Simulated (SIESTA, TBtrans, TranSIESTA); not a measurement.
# Green-function transport: Pt chain with one bond drawn out by 2.0 Å, part 2 of 5

Wanted: T(E) and the current-voltage curve of Pt chain with one bond drawn out by 2.0 Å. The current runs along the third cell vector; the first and last atoms are layers of the leads.

SIESTA 5.4.2, TranSIESTA 5.4.2 and TBtrans 5.4.2; LDA, numerical atomic orbitals (DZP), PseudoDojo norm-conserving files converted to PSML; Green functions with half-infinite leads (the session's first sound run).

So far. Step 2 (The electrode): SIESTA lists orbital radii in bohr. The longest on the lead's atoms, 6.32 bohr, is 3.34 Å, so two such orbitals overlap up to 6.69 Å; the nearest atoms of layers two apart are 12.00 Å apart. The projectors of the pseudopotentials let the Hamiltonian reach a little farther than the overlap. Step 3 (The junction at zero bias): The open region is not held to a fixed charge; it ends 0.030 electron under neutrality, which is small.

## Step 4: Transmission at zero bias

This step: LDA, numerical atomic orbitals (DZP), PseudoDojo norm-conserving files converted to PSML; open system by non-equilibrium Green functions (TBtrans 5.4.2).

With the Hamiltonian fixed, the transmission follows on an energy grid along the real axis; no further self-consistency is needed.

The input, TBT.fdf:

```
TS.Voltage 0 eV
%block TBT.k
  1 0 0 0.0
  0 1 0 0.0
  0 0 1 0.0
%endblock TBT.k
%block TBT.Contour.line
  from -2.0125 eV to 2.0125 eV
  delta 0.025 eV
  method mid-rule
%endblock TBT.Contour.line
TBT.T.Bulk true
TBT.DOS.Gf true
TBT.T.Eig 3
TBT.Elecs.Eta 0.0001 eV
TBT.DOS.A true
TBT.Current.Orb true
%include DEV.fdf
```

Run with:

```sh
$ OMP_NUM_THREADS=1 mpirun -n 4 tbtrans TBT.fdf > main.tbt0.out
```

The program printed:

```text
[set-up: chosen lines alone; mixer, timer, moment and ruler lines and repeats of a warning are left out throughout]
                           *  WELCOME TO TBtrans  *
reinit: Reading from file TBT.fdf
reinit: System Label: DEV
tbt: Number of transport k-points = 1
tbt: Electronic temperature (reference)             =  300.0000 K
tbt: No applied bias
tbt:           >> Electrodes <<
tbt: >> Left
tbt:   Chemical shift                               =    0.000000 eV
tbt:   Electronic temperature                       =  300.000000 K
tbt:   Electrode self-energy imaginary Eta          =  0.1000E-03 eV
tbt: >> Right
tbt:   Chemical shift                               =    0.000000 eV
tbt:   Electronic temperature                       =  300.000000 K
tbt:   Electrode self-energy imaginary Eta          =  0.1000E-03 eV
ts:              >> TBtrans contour <<
 Left principal cell is perfect!
 Right principal cell is perfect!
Region (4): [A]-device
  [ 5 -- 8 ]
  [ 1 -- 4 ]
  [ 5 -- 6 ]
  [ 9 -- 12 ]
  [ 7 -- 8 ]
Region (4): [TRI] device region
tbt: [memory] sum of electrode and sparse: 924.977 kB
tbt: Estimated file size of DEV.TBT.nc: 2.192 MB
[...]
Currents (ensure entire Fermi function window):
Left -> Right, V [V] / I [A]:  0.00000     V /  0.00000     A
Left -> Right, V [V] / P [W]:  0.00000     V /  0.00000     W
```

It took 2.5 s on 4 MPI ranks of Arm Neoverse V2, shared host; peak memory 0.18 GiB.

This step gave:

```
transmission at the Fermi level : 0.1828
open channels of the lead       : 3.998
conductance                     : 0.1827 G₀
thermopower                     : -4.687 μV/K
```

One spin. Table of transmission by energy, zero at the Fermi level:

```
energy (eV)  transmission
     -2.000        0.0209
     -1.900        0.0228
     -1.800        0.0251
     -1.700        0.0285
     -1.600        0.0507
     -1.500        0.0641
     -1.400        0.0699
     -1.300        0.0746
     -1.200        0.0795
     -1.100        0.0846
     -1.000        0.0902
     -0.900        0.0963
     -0.800         0.103
     -0.700         0.110
     -0.600         0.118
     -0.500         0.127
     -0.400         0.137
     -0.300         0.147
     -0.200         0.159
     -0.100         0.171
      0.000         0.183
      0.100         0.194
      0.200         0.203
      0.300         0.209
      0.400         0.214
      0.500         0.219
      0.600         0.224
      0.700         0.228
      0.800         0.232
      0.900         0.238
      1.000         0.244
      1.100         0.250
      1.200         0.257
      1.300         0.264
      1.400         0.272
      1.500         0.281
      1.600         0.290
      1.700         0.299
      1.800         0.310
      1.900         0.321
      2.000         0.333
```

Mulliken DOS an atom, one spin over height of the atomic layer and energy from the Fermi level.

Values in states/eV, 22 rows by 4 columns, each cell a mean:
```
0.07 0.11 0.11 0.07
0.07 0.11 0.11 0.07
0.07 0.11 0.11 0.07
0.07 0.11 0.11 0.07
0.07 0.11 0.11 0.07
0.07 0.12 0.12 0.07
0.07 0.13 0.13 0.07
0.53 0.43 0.43 0.53
0.73 0.64 0.64 0.73
1.27 1.09 1.09 1.26
1.35 1.50 1.50 1.35
0.98 1.80 1.80 0.98
0.72 2.80 2.80 0.72
1.02 2.01 2.01 1.02
1.70 1.69 1.69 1.70
2.85 1.51 1.51 2.85
5.11 1.46 1.46 5.11
0.74 0.96 0.96 0.74
0.88 0.88 0.88 0.88
0.68 0.73 0.73 0.68
0.15 0.57 0.57 0.15
0.21 0.53 0.53 0.21
```
Columns: height of the atomic layer (Å) from 10.8 to 20 (not evenly spaced); rows upwards: energy from the Fermi level (eV) from -2 to 2.

One spin. The open channels of the lead by energy, zero at the Fermi level:

```
energy (eV)  open channels of the lead
     -2.000                       3.00
     -1.900                       3.00
     -1.800                       3.00
     -1.700                       3.00
     -1.600                       4.00
     -1.500                       4.00
     -1.400                       4.00
     -1.300                       4.00
     -1.200                       4.00
     -1.100                       4.00
     -1.000                       5.99
     -0.900                       5.99
     -0.800                       5.99
     -0.700                       5.99
     -0.600                       5.99
     -0.500                       5.99
     -0.400                       5.99
     -0.300                       5.99
     -0.200                       5.99
     -0.100                       4.00
      0.000                       4.00
      0.100                       4.00
      0.200                       4.00
      0.300                       4.00
      0.400                       3.00
      0.500                       3.00
      0.600                       3.00
      0.700                       3.00
      0.800                      1.000
      0.900                      1.000
      1.000                      1.000
      1.100                      1.000
      1.200                      1.000
      1.300                      1.000
      1.400                      1.000
      1.500                      1.000
      1.600                      1.000
      1.700                      1.000
      1.800                      1.000
      1.900                      1.000
      2.000                      1.000
```

The density of states, device has structure finer than the step of the table below, so its rows give means over 0.1 eV, whole bins alone (the curve runs from -2 to 2 eV). Peaks (eV: height): -1.07: 17.9, -0.17: 8.87, -0.12: 9.49.

One spin; device region. Table of density of states, device by energy, zero at the Fermi level; means over each step:

energy (eV), density of states, device (states/eV) and a bar:
```
     -1.9        1.5 ###
     -1.8        1.5 ###
     -1.7        1.4 ###
     -1.6        2.4 #####
     -1.5        3.4 #######
     -1.4        3.5 #######
     -1.3        3.5 #######
     -1.2        3.4 #######
     -1.1        8.6 ###################
     -1.0       13.1 ##############################
     -0.9        9.9 #######################
     -0.8        8.3 ###################
     -0.7        7.2 ################
     -0.6        6.5 ##############
     -0.5        6.1 ##############
     -0.4        6.0 #############
     -0.3        6.6 ###############
     -0.2        7.9 ##################
     -0.1        6.2 ##############
      0.0        5.4 ############
      0.1        5.8 #############
      0.2        5.7 #############
      0.3        4.6 ##########
      0.4        2.9 ######
      0.5        2.6 #####
      0.6        2.2 ####
      0.7        1.4 ##
      0.8        0.4 
      0.9        0.4 
      1.0        0.4 
      1.1        0.4 
      1.2        0.4 
      1.3        0.4 
      1.4        0.4 
      1.5        0.4 
      1.6        0.3 
      1.7        0.3 
      1.8        0.3 
      1.9        0.3
```

Eigenchannel transmission against energy, zero at the Fermi level:

```
energy (eV)  channel 1  channel 2  channel 3
     -2.000     0.0209     3.8e-6     3.8e-6
     -1.900     0.0228     7.8e-6     7.8e-6
     -1.800     0.0251     1.4e-5     1.4e-5
     -1.700     0.0284     2.3e-5     2.3e-5
     -1.600     0.0506     5.2e-5     3.7e-5
     -1.500     0.0638     1.5e-4     5.5e-5
     -1.400     0.0695     1.8e-4     7.9e-5
     -1.300     0.0742     2.1e-4     1.1e-4
     -1.200     0.0789     2.5e-4     1.5e-4
     -1.100     0.0839     3.0e-4     2.1e-4
     -1.000     0.0893     3.7e-4     2.8e-4
     -0.900     0.0951     4.8e-4     3.7e-4
     -0.800      0.101     6.2e-4     4.7e-4
     -0.700      0.108     8.2e-4     6.0e-4
     -0.600      0.116    0.00111     7.5e-4
     -0.500      0.124    0.00150     9.2e-4
     -0.400      0.132    0.00205    0.00112
     -0.300      0.142    0.00278    0.00133
     -0.200      0.152    0.00369    0.00155
     -0.100      0.162    0.00469    0.00176
      0.000      0.173    0.00550    0.00196
      0.100      0.184    0.00563    0.00212
      0.200      0.194    0.00446    0.00221
      0.300      0.203    0.00222    0.00222
      0.400      0.210    0.00209    0.00209
      0.500      0.216    0.00179    0.00179
      0.600      0.221    0.00127    0.00127
      0.700      0.227     4.7e-4     4.7e-4
      0.800      0.232    7.3e-11    7.3e-11
      0.900      0.238    7.8e-12    7.8e-12
      1.000      0.244    2.2e-12    2.2e-12
      1.100      0.250    9.2e-13    9.2e-13
      1.200      0.257    4.6e-13    4.6e-13
      1.300      0.264    2.7e-13    2.7e-13
      1.400      0.272    1.7e-13    1.7e-13
      1.500      0.281    1.2e-13    1.2e-13
      1.600      0.290    8.5e-14    8.5e-14
      1.700      0.299    6.6e-14    6.6e-14
      1.800      0.310    5.4e-14    5.4e-14
      1.900      0.321    4.6e-14    4.6e-14
      2.000      0.333    4.2e-14    4.1e-14
```

The conductance is 0.183 G0. The largest eigenchannels at the Fermi level pass 0.17, 0.0055 and 0.0020. The thermopower is negative, since T(E) rises through the Fermi level. By hand: With G0 = 2e²/h = 77.48 µS, G = 0.183 × 77.48 µS = 14.2 µS, a resistance of 70.6 kΩ. Mott's formula S = −(π²k²T/3e) d ln T/dE has the factor 7.33 µV/K × eV at 300 K; T(−0.05 eV) = 0.1768 and T(+0.05 eV) = 0.1886 give a slope of 0.647 per eV and S ≈ -4.74 µV/K, against -4.69 from the full integral.

(Continued in part 3 of 5.)

[Logs are printed without paths, hosts, clocks, repeated set-up lines and the standing remarks that a program may print on its own settings, such as how far it seeks lower states.]

[Hosts, paths, dates, database ids (printed as entryN), source tags and the programs' standing remarks are cut or masked in the printed files.]

[The hand estimate by Mott's formula is printed only where it lies within 25 % of the full integral.]
